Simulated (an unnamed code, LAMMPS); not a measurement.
# Aqueous Cd2+ and Br-, 1.2 mol of salt per kg of water at 360 K (144 atoms): cheaper and dearer calculations compared, part 2 of 3

Aim: see how far forces, energy, pressure and gap of aqueous Cd2+ and Br-, 1.2 mol of salt per kg of water at 360 K (144 atoms) move when the settings change, and what each change costs.

unnamed code; Kohn-Sham DFT, PBE+D4, PAW (set soft_2), plane waves.

The cell: 47 O, 94 H, 1 Cd and 2 Br. The network of contacts between molecules at the start is that of the classical potential that made the cell. The density was typed from a rule of thumb and may lie off the real one at this temperature. The Brillouin zone is sampled at Γ only, in a cell whose shortest periodic width is 11 Å.

So far. Step 4 (Own harder PAW set (930 eV)): Forces differ from the reference by 13 meV/Å r.m.s., 2.1 % of their size; the pressure by -0.064 GPa and the gap by +0.0072 eV. It took 71 s and 11 cycles; the reference's time can't be set against it, since the two runs asked for unlike analyses.

## (5) Charge -1 (smearing 0.025 eV, spin polarised)

One electron is added with the atoms held, which probes the frontier levels; spin is allowed. Besides, the occupations change to fermi-dirac smearing of 0.025 eV.

This step: Kohn-Sham DFT, PBE+D4, PAW (set soft_2), plane waves (unnamed code).

Contents of input.yaml:

```yaml
crystal:
  lattice:
    - [11.36121, 0.0, 0.0]
    - [0.0, 11.36121, 0.0]
    - [0.0, 0.0, 11.36121]
  atoms:
    [... the 144 atom lines of step 3 ...]
total_charge: -1
kpoints:
  mp_grid: { grid: [1, 1, 1] }
hamiltonian:
  xc: pbe
  dispersion: d4
scf:
  occupations: { method: fermi_dirac, width: 0.025 }
  lower_state_search: "off"
output:
  forces: true
  stress: true
  populations: intrinsic
  dos:
    method: { smearing: { sigma: 0.08 } }
    de: 0.1
    projected: { site_lists: { Br: [Br], Cd: [Cd], H: [H], O: [O] } }
  eigenvalues: true
  write_density: true
  write_potential: true
  volumetric_format: npy
magnetization:
  spin_polarized: true
```

On the command line:

```sh
> dft run input.yaml --threads 4 --pin off --max-ram 8192MiB --backend cpu --events-out ev --progress --plain --runs-dir out
```

Numbers of over 12 decimals in the logs are rounded to 6 here.

The log of the run:

```text
[...]
Crystal: 144 atoms, lattice volume = 1466.472 Å³
Basis set: ecut = 420 eV, 28545 PW (Γ), exchange–correlation on 160×160×160 points (8 copies of the dense FFT grid, shifted against one another)
Bands: 350, of which v1, the nominal top of the filled ones, is band 206 counted from 1 (205 counted from 0)
Symmetry: 1 space group operations
[...]
k-points: 1
[...]
SCF iter   1: F=—  HF=-42061.284153 eV  |F-HF|=—  |Δ(HF+E_count)|=         —  Δρ=5.48e-2 (↑5.48e-2 ↓5.48e-2)  dr2=1.92e2  dr2_m=0.00e0  M=0.000 μB ∫|m|=0.000 μB  β_m=0.30  ethr=3.10e-3  ⟨swp⟩=7.0  Hψ=1854  notcnv=0  defer=63
[...]
spin=Collinear: Resta preconditioning applied to the charge; magnetization (m = ρ↑ − ρ↓) channel mixes plain (no charge-response kernel on spin).
SCF iter   2: F=—  HF=-42014.475295 eV  |F-HF|=—  |Δ(HF+E_count)|=    4.68e1  Δρ=2.74e-2 (↑2.74e-2 ↓2.74e-2)  dr2=4.73e1  dr2_m=0.00e0  M=0.000 μB ∫|m|=0.000 μB  β_m=0.42  ethr=3.10e-3  ⟨swp⟩=3.0  Hψ=621  notcnv=0  defer=138
SCF iter   3: F=—  HF=-42003.122949 eV  |F-HF|=—  |Δ(HF+E_count)|=    1.14e1  Δρ=1.16e-2 (↑1.16e-2 ↓1.16e-2)  dr2=3.66e0  dr2_m=0.00e0  M=0.000 μB ∫|m|=0.000 μB  β_m=0.56  ethr=3.10e-3  ⟨swp⟩=3.0  Hψ=619  notcnv=0  defer=138
[...]
SCF iter  12: F=—  HF=-42002.695409 eV  |F-HF|=—  |Δ(HF+E_count)|=   3.80e-6  Δρ=4.26e-6 (↑4.26e-6 ↓4.26e-6)  dr2=8.47e-7  dr2_m=0.00e0  M=0.000 μB ∫|m|=0.000 μB  β_m=0.73  ethr=9.69e-10  ⟨swp⟩=3.0  Hψ=423  notcnv=0  defer=138
SCF iter  13: F=-42002.695411 eV  HF=-42002.695410 eV  |F-HF|=7.35e-8  |Δ(HF+E_count)|=   1.00e-6  Δρ=1.33e-6 (↑1.33e-6 ↓1.33e-6)  dr2=9.37e-8  dr2_m=0.00e0  M=0.000 μB ∫|m|=0.000 μB  ethr=2.43e-11  ⟨swp⟩=18.0  Hψ=3216  notcnv=0
SCF 1 converged in 13 iterations: F = -42002.695411 eV  dr2 = 9.37e-8
[...]
SCF converged after 13 iterations
Magnetization: 0.0000 μB (205.5000 up, 205.5000 down)
Absolute magnetization: 0.0000 μB (∫|ρ↑−ρ↓|)
[...]
Per-site moments (μB) at R_I (Å): [(0.0, 0.412509), (0.0, 0.412522), (0.0, 0.412509), (0.0, 0.412477), (0.0, 0.412477), (0.0, 0.412523), (0.0, 0.412469), (0.0, 0.412525), [...]
Free energy (F): -42002.695411 eV
[...]
Internal energy: -42002.660753 eV  (E = F + TS)
E sigma→0 (E₀):  -42002.678082 eV
Entropy (-TS):   -0.034657 eV (-0.241 meV/atom)
Fermi energy:    2.103696 eV
[...]
Σ components = -42002.695411   (vs F -42002.695411, Δ=0.00e0)
--- Forces (eV/Å), atoms counted from 1 ---
  atom   1  O      0.82851203     0.04731132     0.35786577
  atom   2  H     -0.34025272     0.00128008     0.56854633
  atom   3  H     -0.72570098     0.29231580    -0.79187619
  atom   4  O     -0.15114163    -0.81201143    -0.32001390
[...]
atom 144  Br    -0.07163353     0.06270749     0.16142383
  max |Σ_I F_I| component: 1.37e-4 eV/Å
--- Stress (GPa, compression-positive) ---
       -2.746723       0.433524      -0.109554
        0.433524      -1.653563      -0.081643
       -0.109554      -0.081643      -1.280149
  P = ⅓ Tr σ = -1.8935 GPa (-18.935 kbar)
--- Band table (eV) ---
[...]
--- intrinsic populations: 144 sites ---
  site symbol       q [e]    m [muB]
     0      O      6.7823     0.0000
     1      H      0.6364     0.0000
     2      H      0.6258     0.0000
[...]
143     Br      7.5637     0.0000
  spilling = 0.000000 (of n_electrons = 411.000000)
```

It took 32 s on 4 threads of Arm Neoverse V2, shared host; peak memory 2.7 GiB.

The program notes that spin was on with no starting moments.

Keys that differ from the reference: magnetization.spin_polarized = true, scf.lower_state_search = "off", scf.occupations.method = "fermi_dirac", scf.occupations.width = 0.025 and total_charge = -1.

Forces differ from the reference by 43 meV/Å r.m.s., 7.0 % of their size. It took 1.4 times the reference's time (shared host, so rough). The charged cell sits on a uniform background, and 2 levels, counted over both spins, are partly filled, with a moment of 0.00 μB; smearing, self-interaction or a start without moments can each leave the charge so.

Numbers from this run:

| Item | Value |
| --- | --- |
| free energy | -42002.6954 eV |
| free energy per atom | -291.6854 eV/atom |
| SCF cycles | 13 |
| pressure | -1.893 GPa |
| r.m.s. force component | 0.5845 eV/Å |
| longest force | 2.977 eV/Å |
| Fermi energy | 2.104 eV |
| levels partly filled by over 2 per cent | 2 |

Length of the force by element and coordination:

```csv
element,coordination,atoms,mean length of the force (eV/Å),spread,least,most
Br,all,2,0.787,0.600,0.187,1.39
Br,0,1,0.187,0,0.187,0.187
Br,1,1,1.39,0,1.39,1.39
Cd,all,1,1.66,0,1.66,1.66
H,all,94,0.988,0.278,0.298,1.49
O,all,47,0.796,0.545,0.238,2.98
O,2,42,0.643,0.267,0.238,1.46
O,3,5,2.08,0.587,1.40,2.98
```

Intrinsic-atomic-orbital charges by element and coordination:

```csv
element,coordination,atoms,mean charge (e),spread,least,most
Br,all,2,-0.587,0.0228,-0.609,-0.564
Br,0,1,-0.564,0,-0.564,-0.564
Br,1,1,-0.609,0,-0.609,-0.609
Cd,all,1,1.48,0,1.48,1.48
H,all,94,0.373,0.0108,0.340,0.401
O,all,47,-0.775,0.0296,-0.840,-0.702
O,2,42,-0.770,0.0266,-0.825,-0.702
O,3,5,-0.817,0.0165,-0.840,-0.793
```

States in the cell by windows of 1 eV, zero at the Fermi level; the larger projections on atomic orbitals stand beside the total:

```csv
from (eV),to (eV),total up,total down,O p,H s,O s
-10,-9,5.8,5.8,6.9,2.3,0.1
-9,-8,7.6,7.6,8.7,1.3,1.1
-8,-7,16.0,16.0,25.4,2.7,3.0
-7,-6,20.2,20.2,33.4,2.1,3.3
-6,-5,24.9,24.9,46.9,0.5,0.8
-5,-4,29.4,29.4,51.5,0.4,0.2
-4,-3,3.3,3.3,2.3,0.1,0.1
-3,-1,0.0,0.0,0.0,0.0,0.0
-1,0,0.2,0.2,0.0,0.3,0.1
0,1,0.8,0.8,0.1,1.0,0.4
1,2,5.8,5.8,1.0,6.9,1.9
2,3,8.6,8.6,1.8,9.3,2.2
3,4,12.2,12.2,2.4,11.9,2.4
4,5,13.4,13.4,2.8,11.3,1.7
```

The curve was stored every 0.10 eV, coarse against its broadening of 0.08 eV, so these counts are rough.

Between -26 and -10 eV lie 187 more states.

The levels nearest the highest filled one (over half full), pooled over k-points and spins:

```csv
level less the highest filled one (eV),occupation
-0.264,1
-0.264,1
-0.196,1
-0.196,1
0,1
0,1
3.73,0.5
3.73,0.5
5.13,0
5.13,0
5.23,0
5.23,0
```

Valence density in the ac plane at fractional y = 0.351, with atoms of H and O and Cd and Br within 0.2 Å of it. It is the smooth field of the valence electrons, not physical close to the nuclei.

Ten steps, logarithmic in the rise over the least value, from '0' (0 e/Å³) to '9' (16 e/Å³), each cell a mean:
```
12210012322100000000000000000000
00100013332110000000000000000000
00000001122111000000000000000000
00000000000124310000000000011111
10000000000135431000000000234432
10001111000135542100000001245542
00001111112224431000000000123321
00000011256642210000000000000110
00000001489973100000011111000000
00000002489973221100234442000000
00000011356642343211356642000000
00001233322212344211356531000111
21112344432101222110123210002343
53113432442100000000000000012455
32112443432100000000000000002344
10001233321000000000000000001111
00000111111100000000000000000000
00000000013321000000000000000000
00000000024554200000000000000000
00000000025786310000000000000000
00000000025675310000000000000000
01100000012332100000000000000000
12210000000000000000000000000000
23320000111000000000000000000000
```
Columns run along a (11.4 Å), rows up along c (11.4 Å). Atoms in or near the plane, at fractional coordinates: H at (0.04, 0.03), H at (0.02, 0.42), O at (0.37, 0.17), H at (0.75, 0.58), H at (0.85, 0.77), H at (0.41, 0.83), Cd at (0.33, 0.62), Br at (0.22, 0.42).

Electrostatic potential energy in the ac plane at fractional y = 0.351, with atoms of H and O and Cd and Br within 0.2 Å of it. With pseudopotentials it is smooth inside the atoms' cores, unlike the true potential.

Ten even steps from '_' (-35 eV) to '@' (5 eV), each cell a mean:
```
@@%%%%@@@@@@##++##%%@@@@@@@@@@@@@@@@@@@@@@@@@@@@@@@@@@@@@@@@@@@@
@@@@@@@@@@@@##--**%%@@@@@@@@@@@@@@@@@@@@@@@@@@@@@@@@@@@@@@@@@@@@
@@@@@@@@@@@@@@%%@@@@@@@@%%%%%%@@@@@@@@@@@@@@@@@@@@@@@@@@@@@@@@@@
@@@@@@@@@@@@@@@@@@@@@@%%==..**%%@@@@@@@@@@@@@@@@@@@@@@@@@@@@@@@@
@@@@@@@@@@@@@@@@@@@@@@%%++..++%%@@@@@@@@@@@@@@@@@@%%**--**##%%@@
@@@@@@%%%%@@@@@@@@@@@@@@%%==::**@@@@@@@@@@@@@@@@@@%%==__--==**@@
@@@@@@@@@@@@@@@@@@%%####%%##**%%@@@@@@@@@@@@@@@@@@@@%%##%%%%@@@@
@@@@@@@@@@@@@@%%##==--==++%%@@@@@@@@@@@@@@@@@@@@@@@@@@@@@@@@@@@@
@@@@@@@@@@@@@@%%==::....--**@@@@@@@@@@@@@@@@@@%%%%%%@@@@@@@@@@@@
@@@@@@@@@@@@@@%%==::....--**%%@@@@@@@@@@@@%%++--..++%%@@@@@@@@@@
@@@@@@@@@@@@@@%%##==--==++%%%%**##%%@@@@%%::____--##@@@@@@@@@@@@
@@@@@@@@@@%%##**######%%%%@@%%**##%%%%@@@@++::==%%@@@@@@@@@@@@@@
%%%%@@@@%%==..__..**%%@@@@@@@@@@@@@@@@@@@@@@@@@@@@@@@@@@@@@@##%%
__..##%%##________::%%@@@@@@@@@@@@@@@@@@@@@@@@@@@@@@@@@@@@++::--
==++%%@@%%::______==%%@@@@@@@@@@@@@@@@@@@@@@@@@@@@@@@@@@@@%%**##
@@@@@@@@@@##++==++%%@@@@@@@@@@@@@@@@@@@@@@@@@@@@@@@@@@@@@@@@@@@@
@@@@@@@@@@@@@@@@@@@@%%%%@@@@@@@@@@@@@@@@@@@@@@@@@@@@@@@@@@@@@@@@
@@@@@@@@@@@@@@@@@@%%++==##@@@@@@@@@@@@@@@@@@@@@@@@@@@@@@@@@@@@@@
@@@@@@@@@@@@@@@@@@%%++..::**@@@@@@@@@@@@@@@@@@@@@@@@@@@@@@@@@@@@
@@@@@@@@@@@@@@@@@@%%--____..%%@@@@@@@@@@@@@@@@@@@@@@@@@@@@@@@@@@
@@@@@@@@@@@@@@@@@@%%++..__--@@@@@@@@@@@@@@@@@@@@@@@@@@@@@@@@@@@@
@@@@@@@@@@@@@@@@@@%%%%%%%%@@@@@@@@@@@@@@@@@@@@@@@@@@@@@@@@@@@@@@
##==**@@@@@@@@@@@@@@@@@@@@@@@@@@@@@@@@@@@@@@@@@@@@@@@@@@@@@@@@@@
##::==%%@@@@@@@@@@@@@@@@@@@@@@@@@@@@@@@@@@@@@@@@@@@@@@@@@@@@@@@@
```
Columns run along a (11.4 Å; values clipped at the 3rd and 97th percentile), rows up along c (11.4 Å). Atoms in or near the plane, at fractional coordinates: H at (0.04, 0.03), H at (0.02, 0.42), O at (0.37, 0.17), H at (0.75, 0.58), H at (0.85, 0.77), H at (0.41, 0.83), Cd at (0.33, 0.62), Br at (0.22, 0.42).

## (6) Functional revPBE+D4

This functional strengthens the gradient correction of exchange, which tends to weaken binding against PBE. Besides, the parameters of the dispersion term change with the functional.

This step: Kohn-Sham DFT, revPBE+D4, PAW (set soft_2), plane waves (unnamed code).

input.yaml, the sections that differ from step 5:

```yaml
hamiltonian:
  xc: revpbe
  dispersion: d4
scf:
  occupations: { method: fixed }
output:
  forces: true
  stress: true
  populations: true
  dos:
    method: { smearing: { sigma: 0.08 } }
    de: 0.1
    projected: { site_lists: { Br: [Br], Cd: [Cd], H: [H], O: [O] } }
  eigenvalues: true
# crystal, kpoints: as in step 5
# total_charge: removed
# magnetization: removed
```

The log of the run:

```text
[...]
Crystal: 144 atoms, lattice volume = 1466.472 Å³
Basis set: ecut = 420 eV, 28545 PW (Γ), exchange–correlation on 160×160×160 points (8 copies of the dense FFT grid, shifted against one another)
Bands: 349, of which v1, the nominal top of the filled ones, is band 205 counted from 1 (204 counted from 0)
Symmetry: 1 space group operations
[...]
k-points: 1
[...]
SCF iter   1: F=—  HF=-42094.024407 eV  |F-HF|=—  |Δ(HF+E_count)|=         —  Δρ=4.14e-3  dr2=2.83e-1  ethr=1.77e-3  ⟨swp⟩=5.0  Hψ=1237  notcnv=0  defer=139
[...]
SCF iter   8: F=—  HF=-42093.880622 eV  |F-HF|=—  |Δ(HF+E_count)|=   1.07e-6  Δρ=4.69e-6  dr2=2.43e-7  ethr=2.45e-10  ⟨swp⟩=2.0  Hψ=416  notcnv=0  defer=139
SCF iter   9: F=-42093.880622 eV  HF=-42093.880622 eV  |F-HF|=7.57e-9  |Δ(HF+E_count)|=   3.31e-8  Δρ=1.37e-6  dr2=2.26e-8  ethr=2.44e-11  ⟨swp⟩=17.0  Hψ=2672  notcnv=0
SCF 1 converged in 9 iterations: F = -42093.880622 eV  dr2 = 2.26e-8
[...]
SCF converged after 9 iterations
Free energy (F): -42093.880622 eV
[...]
Internal energy: -42093.880622 eV  (E = F + TS)
E sigma→0 (E₀):  -42093.880622 eV
Fermi energy:    -1.447352 eV
[...]
Σ components = -42093.880622   (vs F -42093.880622, Δ=0.00e0)
--- Forces (eV/Å), atoms counted from 1 ---
  atom   1  O      0.87754233    -0.02561041     0.38600939
  atom   2  H     -0.31364536     0.06465810     0.65887185
  atom   3  H     -0.81890225     0.31338981    -0.87217584
  atom   4  O     -0.18036396    -1.00153124    -0.42071994
[...]
atom 144  Br    -0.06121140     0.07129806     0.18315836
  max |Σ_I F_I| component: 3.63e-5 eV/Å
--- Stress (GPa, compression-positive) ---
       -2.861922       0.437818      -0.148250
        0.437818      -1.739443      -0.087441
       -0.148250      -0.087441      -1.337786
  P = ⅓ Tr σ = -1.9797 GPa (-19.797 kbar)
--- Band table (eV) ---
[...]
--- Löwdin populations: 144 sites ---
  site symbol       q [e]
     0      O      6.7035
     1      H      0.6255
     2      H      0.6117
[...]
143     Br      7.5525
  spilling = 0.010587 (of n_electrons = 410.000000)
```

Elapsed: 22 s, on 4 threads; peak memory 1.8 GiB.

Forces differ from the reference by 55 meV/Å r.m.s., 9.0 % of their size; the pressure by +0.11 GPa and the gap by +0.23 eV.

## (7) Dispersion D3(BJ)

One dispersion term is swapped for another; the reference holds D4. Such a term doesn't depend on the density, so the levels stay.

This step: Kohn-Sham DFT, PBE+D3(BJ), PAW (set soft_2), plane waves (unnamed code).

input.yaml: that of step 6 with these lines changed.

```diff
@@ -10,4 +10,4 @@
 hamiltonian:
-  xc: revpbe
-  dispersion: d4
+  xc: pbe
+  dispersion: d3bj
 scf:
```

The log of the run:

```text
[...]
Crystal: 144 atoms, lattice volume = 1466.472 Å³
Basis set: ecut = 420 eV, 28545 PW (Γ), exchange–correlation on 160×160×160 points (8 copies of the dense FFT grid, shifted against one another)
Bands: 349, of which v1, the nominal top of the filled ones, is band 205 counted from 1 (204 counted from 0)
Symmetry: 1 space group operations
[...]
k-points: 1
[...]
SCF iter   1: F=—  HF=-42005.497300 eV  |F-HF|=—  |Δ(HF+E_count)|=         —  Δρ=2.92e-3  dr2=1.95e-1  ethr=1.77e-3  ⟨swp⟩=5.0  Hψ=1231  notcnv=0  defer=139
[...]
SCF iter   8: F=—  HF=-42005.379795 eV  |F-HF|=—  |Δ(HF+E_count)|=   6.38e-7  Δρ=3.77e-6  dr2=1.67e-7  ethr=3.16e-10  ⟨swp⟩=3.0  Hψ=420  notcnv=0  defer=137
SCF iter   9: F=-42005.379795 eV  HF=-42005.379795 eV  |F-HF|=2.82e-9  |Δ(HF+E_count)|=   5.79e-8  Δρ=1.39e-6  dr2=2.31e-8  ethr=2.44e-11  ⟨swp⟩=18.0  Hψ=2618  notcnv=0
SCF 1 converged in 9 iterations: F = -42005.379795 eV  dr2 = 2.31e-8
[...]
SCF converged after 9 iterations
Free energy (F): -42005.379795 eV
[...]
Internal energy: -42005.379795 eV  (E = F + TS)
E sigma→0 (E₀):  -42005.379795 eV
Fermi energy:    -1.557519 eV
[...]
Σ components = -42005.379795   (vs F -42005.379795, Δ=0.00e0)
--- Forces (eV/Å), atoms counted from 1 ---
  atom   1  O      0.84239579     0.04240027     0.36913366
  atom   2  H     -0.35084958     0.00576579     0.56467894
  atom   3  H     -0.74870727     0.30777395    -0.80681127
  atom   4  O     -0.18187609    -0.92873697    -0.32419282
[...]
atom 144  Br    -0.06197138     0.06070801     0.21830965
  max |Σ_I F_I| component: 4.32e-5 eV/Å
--- Stress (GPa, compression-positive) ---
       -2.985275       0.430755      -0.132451
        0.430755      -1.906880      -0.077828
       -0.132451      -0.077828      -1.513336
  P = ⅓ Tr σ = -2.1352 GPa (-21.352 kbar)
--- Band table (eV) ---
[...]
--- Löwdin populations: 144 sites ---
  site symbol       q [e]
     0      O      6.7036
     1      H      0.6260
     2      H      0.6119
[...]
143     Br      7.5400
  spilling = 0.010445 (of n_electrons = 410.000000)
```

The job ended after 19 s (4 threads; peak memory 1.8 GiB).

Forces differ from the reference by 5.5 meV/Å r.m.s., 0.90 % of their size; the pressure by -0.043 GPa.

## (8) The ladder side by side

Differences are against the plane-wave reference (Kohn-Sham DFT, PBE+D4, PAW (set soft_2), plane waves), whose r.m.s. force component is 0.613 eV/Å. Times are for 4 threads of Arm Neoverse V2, shared host. The reference's time includes grids, which some other runs skip.

```csv
run,"Δ force, r.m.s. (meV/Å)",share of r.m.s. force (%),Δ pressure (GPa),Δ gap (eV),cycles,time,host memory (GiB)
reference,-,-,-,-,9,23 s,1.8
own harder PAW set (930 eV),12.8,2.09,-0.064,0.0072,11,71 s,5.7
"charge -1 (smearing 0.025 eV, spin polarised)",42.6,6.95,-,-,13,32 s,2.7
functional revPBE+D4,55.4,9.03,0.113,0.234,9,22 s,1.8
dispersion D3(BJ),5.54,0.903,-0.043,0,9,19 s,1.8
```

(Part 2 of 3 ends here.)

[Logs are printed without paths, hosts, clocks, repeated set-up lines and the standing remarks that a program may print on its own settings, such as how far it seeks lower states.]

[Hosts, paths, dates, database ids (printed as entryN), source tags and the programs' standing remarks are cut or masked in the printed files.]
